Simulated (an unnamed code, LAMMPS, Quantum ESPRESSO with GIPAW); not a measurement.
# A simulated 27Al 3Q-MAS spectrum of Si5La4Al2CaO20

The model is a lanthanum aluminosilicate glass of 32 atoms, Si5La4Al2CaO20, relaxed by DFT; shifts by GIPAW (PBE, against aqueous Al3+), field gradients by PAW. The triple-quantum MAS spectrum is simulated at 18.8 T (208.7 MHz, spin 5/2), sheared, with both axes in ppm so that δ_F1 = δ_iso − (10/17) δ_QIS and the centre of gravity δ_F2 = δ_iso + δ_QIS.

| ridge | atoms | δ_F1 (ppm) | δ_F2 (ppm) |
| --- | --- | --- | --- |
| 1 | 1 | 76.61 | 66.74 |
| 2 | 1 | 73.06 | 64.43 |

**Question.** Find δ_iso and P_Q for each ridge.

δ_iso = (17 δ_F1 + 10 δ_F2) / 27 and δ_QIS = (17/27)(δ_F2 − δ_F1) = −6000 (P_Q/ν0)² ppm, with P_Q = |C_Q| (1 + η²/3)^½.

| ridge | δ_iso (ppm) | P_Q (MHz) | surroundings in the model | mean bond (Å) | bridge angle (°) |
| --- | --- | --- | --- | --- | --- |
| 1 | 73.0 | 6.72 | Al[4] | 1.765 | 125 |
| 2 | 69.9 | 6.28 | Al[4] | 1.774 | 126 |

The last columns come from the model and can't be read from the spectrum alone. A cell this small, quenched at 20 K/ps, samples local units but gives no reliable shares of them. Strain and the lack of motion tend to raise the couplings of tetrahedral and modifier sites above measured ones. The swapped cations sit on sites inherited from the quenched model, so the network has not adjusted to them beyond a local relaxation. Non-bridging oxygen on aluminium is rare in real glasses unless modifiers are in large excess, and a fast quench makes more of it. The cell's shape was held, which leaves principal stresses that differ by up to 4.8 GPa. In tests on four oxide crystals this set-up gave field gradients 4 to 9 % above those of a second PAW code at oxygen, and 6 % below at Al in corundum. Spin-orbit coupling is missing, which matters for the heavy atoms and their light neighbours. The response used a single k-point, (¼, ¼, ¼). In tests on three oxide cells of about 25 atoms that left errors of 1 to 3.5 ppm on Si and Al, under 1 ppm on B, Li and H and 5 to 12 ppm on O (r.m.s., against a shifted 2×2×2 mesh); other nuclei were not tested. Spans missed by up to 10 ppm on Si and Al and by tens of ppm on O, so none are given for anions. The reference line of 27Al has a scatter of 4.1 ppm.

Measured cost of this study's runs, whether or not they are used above, on shared hosts:

| program | run | level | formula | atoms | k-mesh | cutoff | hardware | wall time |
| --- | --- | --- | --- | --- | --- | --- | --- | --- |
| unnamed code | cell relaxation | PBE | CaLa4Al2Si5O20 | 32 | 1×1×1 | 420 eV | 4 threads of Arm Neoverse V1 | 44 s |
| unnamed code | SCF and fields at the nuclei | PBE | CaLa4Al2Si5O20 | 32 | 2×2×2 | 420 eV | 2 threads of Intel Xeon at 2.30GHz | 18 s |

Each time is that of one step. Some steps read the files of earlier runs, which need not all be listed here.

[Hosts, paths, dates, database ids (printed as entryN), source tags and the programs' standing remarks are cut or masked in the printed files.]

[Where a shifted k mesh is named, it is that of the shielding runs; field gradients and relaxations by the unnamed code can have run on the unshifted mesh.]

[This study's Quantum ESPRESSO runs used a patched development version (8.0dev).]
